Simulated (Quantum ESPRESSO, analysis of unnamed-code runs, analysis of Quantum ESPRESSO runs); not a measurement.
# Local vibrational mode of the Ga-H pair in Si (LDA) (Quantum ESPRESSO)

How near does this set-up come to the measured local vibrational mode? Subject: Ga-H pair in Si. Set-up: LDA, GBRV 1.5 LDA, 64-site cell, LDA lattice, k: the zone centre alone. The model is a cell of 64 host atoms with Ga put on another atom's site and H put in between. The frequencies come from force constants among the defect atom and its neighbours, with the masses of the isotopes named. A local or semilocal functional is the cheapest first rung.

**The experiment.** Si-H stretch, 1H: 2171 cm⁻¹, by IR absorption (quoted in “Local vibrational modes of impurities in silicon”, 2008, M.D. McCluskey, quoting earlier work (1987)). The calculation is set beside it at the end.

Program: Quantum ESPRESSO 7.5. Level of theory: Quantum ESPRESSO plane-wave DFT, LDA, GBRV 1.5 LDA potentials; relaxation of all atoms of a defect supercell. Results are calculated unless marked as measured.

### Step 1. The starting structure

The cell holds 65 atoms: 63 Si, 1 Ga and 1 H. Cell: a = 10.801 Å, b = 10.801 Å, c = 10.801 Å, α = 90.0°, β = 90.0°, γ = 90.0°. It derives from Si (space group Fd-3m). Nearest the centre at fractional (0.346, 0.346, 0.346): H65 at 0.53 Å, Ga8 at 1.00 Å, Si4 at 2.05 Å, Si42 at 2.57 Å, Si27 at 2.58 Å, Si49 at 2.59 Å, Si6 at 3.37 Å, Si5 at 3.39 Å.

The host's primitive cell comes from a first run (Quantum ESPRESSO plane-wave DFT, LDA, GBRV 1.5 LDA potentials; relaxation of cell and atoms of a defect-free cell): vectors of 3.819, 3.819 and 3.819 Å. That is 19.69 Å³ an atom, 1.7 % under the diffraction cell's volume. The supercell is built on it.

### Step 2. Relaxation, charge 0

Every later number rests on the structure around the defect, so the atoms are relaxed at the host's lattice first.

File pw.in:

```
&CONTROL
  calculation = 'relax'
  prefix = 'pwscf'
  outdir = './tmp'
  pseudo_dir = './pseudo'
  tprnfor = .true.
  disk_io = 'low'
  nstep = 70
  forc_conv_thr = 0.00039
  etot_conv_thr = 0.0001
/
&SYSTEM
  ibrav = 0
  nat = 65
  ntyp = 3
  ecutwfc = 45
  ecutrho = 360
  nbnd = 140
  occupations = 'smearing'
  smearing = 'fd'
  degauss = 0.00073499
  nosym = .true.
/
&ELECTRONS
  conv_thr = 6d-08
  electron_maxstep = 100
  mixing_beta = 0.5
/
&IONS
  ion_dynamics = 'bfgs'
/
ATOMIC_SPECIES
Si    28.0850 si_lda_v1.uspp.F.UPF
Ga    69.7230 ga_lda_v1.4.uspp.F.UPF
H      1.0080 h_lda_v1.4.uspp.F.UPF
CELL_PARAMETERS angstrom
  10.8007798933    0.0000000000    0.0000000000
   0.0000000000   10.8007798933    0.0000000000
   0.0000000000    0.0000000000   10.8007798933
ATOMIC_POSITIONS crystal
Si    -0.0002230634    0.0018360337    0.2500899061
Si     0.0010011457    0.2493454189   -0.0014135385
Si     0.2498272797    0.0001560217   -0.0018370316
Si     0.2353681064    0.2376757272    0.2357805021
Si     0.1257640180    0.1233639139    0.3754103154
Si     0.1258361418    0.3748669760    0.1266468247
Si     0.3752380040    0.1249524668    0.1231642563
Ga     0.3992769529    0.3977081033    0.4003060652
Si    -0.0000787104    0.0005389562    0.7517697997
Si    -0.0004180605    0.2481961034    0.5000065290
Si     0.2514025108   -0.0011169679    0.5004628243
Si     0.2510927721    0.2512988405    0.7492599172
Si     0.1252862277    0.1258011186    0.8733552682
Si     0.1255346878    0.3741698908    0.6265664890
Si     0.3739032604    0.1236223084    0.6244272975
Si     0.3744303011    0.3736265475    0.8738964007
Si     0.0002354544    0.4991822801    0.2516446141
Si    -0.0006087766    0.7517361077   -0.0002101931
Si     0.2510847029    0.4987193805    0.0007824918
Si     0.2498503442    0.7502740134    0.2518252068
Si     0.1240778085    0.6251112273    0.3733981101
Si     0.1233306792    0.8746999825    0.1242568866
Si     0.3750616821    0.6250407801    0.1231497588
Si     0.3737371650    0.8736573437    0.3748228505
Si     0.0006158966    0.4989134399    0.7513670840
Si    -0.0004221616    0.7496111092    0.4982394877
Si     0.2506997268    0.5015371378    0.4992407571
Si     0.2505498807    0.7504364043    0.7482865116
Si     0.1247094717    0.6264268587    0.8761439089
Si     0.1257368529    0.8746749664    0.6233325885
Si     0.3766598835    0.6251401942    0.6258086980
Si     0.3764442940    0.8761549820    0.8750942942
Si     0.4988155046    0.0014084554    0.2497948561
Si     0.5014602959    0.2507203633   -0.0008817441
Si     0.7496985349   -0.0008856637    0.0015979921
Si     0.7500128615    0.2492258695    0.2516820870
Si     0.6265457995    0.1251046896    0.3760141026
Si     0.6250854918    0.3760496098    0.1234768879
Si     0.8766823248    0.1244024491    0.1245084959
Si     0.8741252818    0.3733679376    0.3750100160
Si     0.5016813628    0.0006632690    0.7504024344
Si     0.5001193143    0.2515777868    0.5009618799
Si     0.7495738268    0.0008213171    0.4983960440
Si     0.7497513974    0.2513163695    0.7512783693
Si     0.6242694409    0.1266877418    0.8752160351
Si     0.6257214444    0.3747639355    0.6266889795
Si     0.8731488222    0.1250338063    0.6250292892
Si     0.8744783384    0.3754497378    0.8767188558
Si     0.5007104008    0.5016654534    0.2503878864
Si     0.5007646472    0.7504538286    0.0016242581
Si     0.7504122152    0.4988181588    0.0013646208
Si     0.7515295498    0.7504256290    0.2509529834
Si     0.6236868553    0.6248323726    0.3762947633
Si     0.6248526588    0.8766332333    0.1241399420
Si     0.8762181278    0.6247733412    0.1263760997
Si     0.8747303942    0.8749933216    0.3768319738
Si     0.4983862441    0.4998254891    0.7508911778
Si     0.4998020929    0.7502981798    0.5018168053
Si     0.7499242450    0.4989809385    0.4984557737
Si     0.7483706459    0.7500682375    0.7491228404
Si     0.6265054443    0.6247743326    0.8739456890
Si     0.6247694188    0.8764075218    0.6261809211
Si     0.8746373679    0.6238626637    0.6264155649
Si     0.8755299876    0.8763293499    0.8738249247
H      0.3164430155    0.3181905376    0.3170514876
K_POINTS gamma
```

Started as:

```
> OMP_NUM_THREADS=1 mpirun -n 4 pw.x -in pw.in > pw.out
```

The log of the run:

```text
This program is part of the open-source Quantum ESPRESSO suite
     for quantum simulation of materials; please cite
         "P. Giannozzi et al., J. Phys.:Condens. Matter 21 395502 (2009);
         "P. Giannozzi et al., J. Phys.:Condens. Matter 29 465901 (2017);
         "P. Giannozzi et al., J. Chem. Phys. 152 154105 (2020);
          URL
     in publications or presentations arising from this work. More details at

     gamma-point specific algorithms are used

     Subspace diagonalization in iterative solution of the eigenvalue problem:
     a serial algorithm will be used

     --------------------
     sticks:   dense  smooth     PW     G-vecs:    dense   smooth      PW
     Min        2983    1492    369               245208    86739   10843
     Max        2986    1494    372               245214    86746   10852
     Sum       11937    5973   1481               980843   346971   43387

     Using Slab Decomposition

     bravais-lattice index     =            0
     lattice parameter (alat)  =      20.4105  a.u.
     unit-cell volume          =    8502.7997 (a.u.)^3
     number of atoms/cell      =           65
     number of atomic types    =            3
     number of electrons       =       272.00
     number of Kohn-Sham states=          140
     kinetic-energy cutoff     =      45.0000  Ry
     charge density cutoff     =     360.0000  Ry
     scf convergence threshold =      6.0E-08
     mixing beta               =       0.5000
     number of iterations used =            8  plain     mixing
     energy convergence thresh.=      1.0E-04
     force convergence thresh. =      3.9E-04
     Exchange-correlation=  SLA  PZ   NOGX NOGC
                           (   1   1   0   0   0   0   0)
     nstep                     =           70

     celldm(1)=  20.410516  celldm(2)=   0.000000  celldm(3)=   0.000000
     celldm(4)=   0.000000  celldm(5)=   0.000000  celldm(6)=   0.000000

     crystal axes: (cart. coord. in units of alat)
               a(1) = (   1.000000   0.000000   0.000000 )
               a(2) = (   0.000000   1.000000   0.000000 )
               a(3) = (   0.000000   0.000000   1.000000 )

     reciprocal axes: (cart. coord. in units 2 pi/alat)
               b(1) = (  1.000000  0.000000  0.000000 )
               b(2) = (  0.000000  1.000000  0.000000 )
               b(3) = (  0.000000  0.000000  1.000000 )

     PseudoPot. # 1 for Si read from file:
     si_lda_v1.uspp.F.UPF
     Pseudo is Ultrasoft + core correction, Zval =  4.0
     Generated by new atomic code, or converted to UPF format
     Using radial grid of  899 points,  6 beta functions with:
                l(1) =   0
                l(2) =   0
                l(3) =   1
                l(4) =   1
                l(5) =   2
                l(6) =   2
     Q(r) pseudized with  8 coefficients,  rinner =    0.900   0.900   0.900
                                                       0.900   0.900

     PseudoPot. # 2 for Ga read from file:
     ga_lda_v1.4.uspp.F.UPF
     Pseudo is Ultrasoft + core correction, Zval = 19.0
     Generated by new atomic code, or converted to UPF format
     Using radial grid of  871 points,  6 beta functions with:
                l(1) =   0
                l(2) =   0
                l(3) =   1
                l(4) =   1
                l(5) =   2
                l(6) =   2
     Q(r) pseudized with  8 coefficients,  rinner =    1.250   1.250   1.250
                                                       1.250   1.250

     PseudoPot. # 3 for H  read from file:
     h_lda_v1.4.uspp.F.UPF
     Pseudo is Ultrasoft, Zval =  1.0
     Generated by new atomic code, or converted to UPF format
     Using radial grid of  615 points,  2 beta functions with:
                l(1) =   0
                l(2) =   0
     Q(r) pseudized with  8 coefficients,  rinner =    0.700

     atomic species   valence    mass     pseudopotential
     Si                4.00    28.08500     Si( 1.00)
     Ga               19.00    69.72300     Ga( 1.00)
     H                 1.00     1.00800     H ( 1.00)

     No symmetry found

   Cartesian axes

     site n.     atom                  positions (alat units)
         1        Si     tau(   1) = (  -0.0002231   0.0018360   0.2500899  )
         2        Si     tau(   2) = (   0.0010011   0.2493454  -0.0014135  )
         3        Si     tau(   3) = (   0.2498273   0.0001560  -0.0018370  )
         4        Si     tau(   4) = (   0.2353681   0.2376757   0.2357805  )
         5        Si     tau(   5) = (   0.1257640   0.1233639   0.3754103  )
         6        Si     tau(   6) = (   0.1258361   0.3748670   0.1266468  )
         7        Si     tau(   7) = (   0.3752380   0.1249525   0.1231643  )
         8        Ga     tau(   8) = (   0.3992770   0.3977081   0.4003061  )
         9        Si     tau(   9) = (  -0.0000787   0.0005390   0.7517698  )
        10        Si     tau(  10) = (  -0.0004181   0.2481961   0.5000065  )
        11        Si     tau(  11) = (   0.2514025  -0.0011170   0.5004628  )
        12        Si     tau(  12) = (   0.2510928   0.2512988   0.7492599  )
        13        Si     tau(  13) = (   0.1252862   0.1258011   0.8733553  )
        14        Si     tau(  14) = (   0.1255347   0.3741699   0.6265665  )
        15        Si     tau(  15) = (   0.3739033   0.1236223   0.6244273  )
        16        Si     tau(  16) = (   0.3744303   0.3736265   0.8738964  )
        17        Si     tau(  17) = (   0.0002355   0.4991823   0.2516446  )
[...]
57        Si     tau(  57) = (   0.4983862   0.4998255   0.7508912  )
        58        Si     tau(  58) = (   0.4998021   0.7502982   0.5018168  )
        59        Si     tau(  59) = (   0.7499242   0.4989809   0.4984558  )
        60        Si     tau(  60) = (   0.7483706   0.7500682   0.7491228  )
        61        Si     tau(  61) = (   0.6265054   0.6247743   0.8739457  )
        62        Si     tau(  62) = (   0.6247694   0.8764075   0.6261809  )
        63        Si     tau(  63) = (   0.8746374   0.6238627   0.6264156  )
        64        Si     tau(  64) = (   0.8755300   0.8763293   0.8738249  )
        65        H      tau(  65) = (   0.3164430   0.3181905   0.3170515  )

     number of k points=     1  Fermi-Dirac smearing, width (Ry)=  0.0007
                       cart. coord. in units 2pi/alat
        k(    1) = (   0.0000000   0.0000000   0.0000000), wk =   2.0000000

     Dense  grid:   490422 G-vectors     FFT dimensions: ( 125, 125, 125)

     Smooth grid:   173486 G-vectors     FFT dimensions: (  90,  90,  90)

[...]
Forces acting on atoms (cartesian axes, Ry/au):

     atom    1 type  1   force =     0.00009962    0.00001772   -0.00021256
     atom    2 type  1   force =    -0.00007753   -0.00014586    0.00001726
     atom    3 type  1   force =    -0.00016943   -0.00011339    0.00004276
     atom    4 type  1   force =     0.00008726    0.00019040    0.00008445
     atom    5 type  1   force =    -0.00009292   -0.00009492   -0.00007016
     atom    6 type  1   force =    -0.00005306   -0.00015252   -0.00005080
     atom    7 type  1   force =     0.00002281   -0.00017098   -0.00008647
     atom    8 type  2   force =    -0.00009685   -0.00008852   -0.00006336
     atom    9 type  1   force =    -0.00001082   -0.00002956    0.00002388
     atom   10 type  1   force =    -0.00002486   -0.00012464    0.00000194
     atom   11 type  1   force =    -0.00003197    0.00001389    0.00010998
     atom   12 type  1   force =     0.00006728   -0.00001512    0.00008670
     atom   13 type  1   force =    -0.00024892   -0.00015374    0.00009318
     atom   14 type  1   force =    -0.00006648   -0.00001844    0.00014315
     atom   15 type  1   force =    -0.00011892   -0.00009871    0.00016411
     atom   16 type  1   force =     0.00000867    0.00011718   -0.00009656
[...]
Total force =     0.001548     Total SCF correction =     0.000044
     Energy error            =      4.7E-06 Ry
     Gradient error          =      5.2E-04 Ry/Bohr

     number of scf cycles    =  19
     number of bfgs steps    =  18

     energy             old  =   -1022.2273307019 Ry
     energy             new  =   -1022.2273354108 Ry

     CASE: energy            _new < energy            _old

     new trust radius        =       0.0016566628 bohr
     new conv_thr            =       0.0000000006 Ry

ATOMIC_POSITIONS (crystal)
Si              -0.0019706255       -0.0019698745        0.2493216636
Si              -0.0021694455        0.2489761484       -0.0021445832
Si               0.2491640302       -0.0019454287       -0.0019255248
Si               0.2319181836        0.2321694966        0.2320221689
Si               0.1204479213        0.1204548225        0.3767424261
Si               0.1200552994        0.3765198373        0.1201887290
Si               0.3765811509        0.1204191424        0.1205179543
Ga               0.4034518490        0.4031727789        0.4036428308
Si              -0.0000425300       -0.0000377964        0.7493421907
Si              -0.0005609322        0.2506928535        0.5002541037
Si               0.2506771268       -0.0005736424        0.5002226049
Si               0.2503852682        0.2504460163        0.7497856225
Si               0.1250587975        0.1249650355        0.8739536217
Si               0.1240302147        0.3753407597        0.6260468291
Si               0.3752331326        0.1239884976        0.6261427441
Si               0.3753752245        0.3752493666        0.8745751203
[...]
NEW-OLD atomic charge density approx. for the potential

     Self-consistent Calculation

     iteration #  1     ecut=    45.00 Ry     beta= 0.50
     Davidson diagonalization with overlap
     ethr =  1.00E-06,  avg # of iterations =  2.0

     Threshold (ethr) on eigenvalues was too large:
     Diagonalizing with lowered threshold

     Davidson diagonalization with overlap
     ethr =  3.57E-10,  avg # of iterations = 12.0

     total energy              =   -1022.22733943 Ry
     estimated scf accuracy    <       0.00000142 Ry

     iteration #  2     ecut=    45.00 Ry     beta= 0.50
     Davidson diagonalization with overlap
     ethr =  5.23E-10,  avg # of iterations =  2.0

     total energy              =   -1022.22733960 Ry
     estimated scf accuracy    <       0.00000051 Ry

     iteration #  3     ecut=    45.00 Ry     beta= 0.50
     Davidson diagonalization with overlap
     ethr =  1.88E-10,  avg # of iterations =  2.0

     total energy              =   -1022.22733967 Ry
     estimated scf accuracy    <       0.00000021 Ry

     iteration #  4     ecut=    45.00 Ry     beta= 0.50
     Davidson diagonalization with overlap
     ethr =  7.56E-11,  avg # of iterations =  2.0

     total energy              =   -1022.22733970 Ry
     estimated scf accuracy    <       0.00000005 Ry

     iteration #  5     ecut=    45.00 Ry     beta= 0.50
     Davidson diagonalization with overlap
     ethr =  1.69E-11,  avg # of iterations =  2.0

     total energy              =   -1022.22733971 Ry
     estimated scf accuracy    <          3.1E-09 Ry

     iteration #  6     ecut=    45.00 Ry     beta= 0.50
     Davidson diagonalization with overlap
     ethr =  1.15E-12,  avg # of iterations =  5.0

     End of self-consistent calculation

          k = 0.0000 0.0000 0.0000 ( 21694 PWs)   bands (ev):

[...]
2.2964   2.3427   2.3427   2.3613   2.3617   2.3692   2.3826   2.3828
     2.4009   2.4012   2.4088   2.4155   2.4327   2.4366   2.4367   2.6537
     2.6544   2.6888   2.7470   2.7471   2.8283   2.8286   2.8489   3.3029
     3.3715   3.3715   3.3882   3.4444   3.4445   4.2383   4.2904   4.2904
     4.3419   4.3444   4.3459   4.3470   4.3473   4.3652   4.3654   4.4674
     4.4677   4.8215   4.8745   4.8749   4.9005   4.9222   4.9274   4.9276
     4.9397   4.9616   4.9617   4.9880   4.9884   5.0287   5.0410   5.0412
     5.0768   5.0770   5.0905   5.4124   5.4129   6.2574   6.3349   6.3357
     6.7325   6.7524   6.8623   6.8625

     the Fermi energy is     6.5367 ev

!    total energy              =   -1022.22733971 Ry
     estimated scf accuracy    <          3.6E-10 Ry
     smearing contrib. (-TS)   =      -0.00000000 Ry
     internal energy E=F+TS    =   -1022.22733971 Ry

     The total energy is F=E-TS. E is the sum of the following terms:
     one-electron contribution =    -372.95017264 Ry
     hartree contribution      =     309.04458334 Ry
     xc contribution           =    -321.26186511 Ry
     ewald contribution        =    -637.05988529 Ry

     convergence has been achieved in   6 iterations

     Forces acting on atoms (cartesian axes, Ry/au):

[...]
atom   58 type  1   force =     0.00009483   -0.00009211    0.00005416
     atom   59 type  1   force =    -0.00009528    0.00009143    0.00003130
     atom   60 type  1   force =     0.00001295   -0.00000245    0.00009095
     atom   61 type  1   force =     0.00021854    0.00014440   -0.00011535
     atom   62 type  1   force =     0.00008655   -0.00013223    0.00025909
     atom   63 type  1   force =    -0.00008919    0.00015614    0.00020770
     atom   64 type  1   force =     0.00005985    0.00012486   -0.00008782
     atom   65 type  3   force =     0.00005831    0.00038155   -0.00000794

     Total force =     0.001294     Total SCF correction =     0.000038
     Energy error            =      4.3E-06 Ry
     Gradient error          =      3.8E-04 Ry/Bohr

     bfgs converged in  20 scf cycles and  19 bfgs steps
     (criteria: energy <  1.0E-04 Ry, force <  3.9E-04 Ry/Bohr)

     End of BFGS Geometry Optimization

     Final energy             =   -1022.2273397059 Ry

     File ./tmp/pwscf.bfgs deleted, as requested
Begin final coordinates

ATOMIC_POSITIONS (crystal)
[...]
Si               0.5002381578        0.7494788122        0.5003309754
Si               0.7495288908        0.5001986645        0.5003001726
Si               0.7503215426        0.7503933241        0.7502205992
Si               0.6249894353        0.6249630907        0.8747211375
Si               0.6249121920        0.8749587447        0.6249677872
Si               0.8748839914        0.6249038285        0.6250320786
Si               0.8753724196        0.8752606498        0.8754458735
H                0.3117279768        0.3135354562        0.3114450751
End final coordinates

=------------------------------------------------------------------------------=
   JOB DONE.
=------------------------------------------------------------------------------=
```

It took 18 min on 4 MPI ranks of Arm Neoverse V1, shared host; peak memory 3.5 GiB; 74 min of CPU time.

(Part 1 of 2 ends here.)

[Logs are printed without paths, hosts, clocks, repeated set-up lines and the standing remarks that a program may print on its own settings, such as how far it seeks lower states.]

[Hosts, paths, dates, database ids (printed as entryN), source tags and the programs' standing remarks are cut or masked in the printed files.]

[For some hosts the program warned that the k-mesh of the response run may be too coarse for force constants and the static dielectric constant; such warnings are not shown here.]
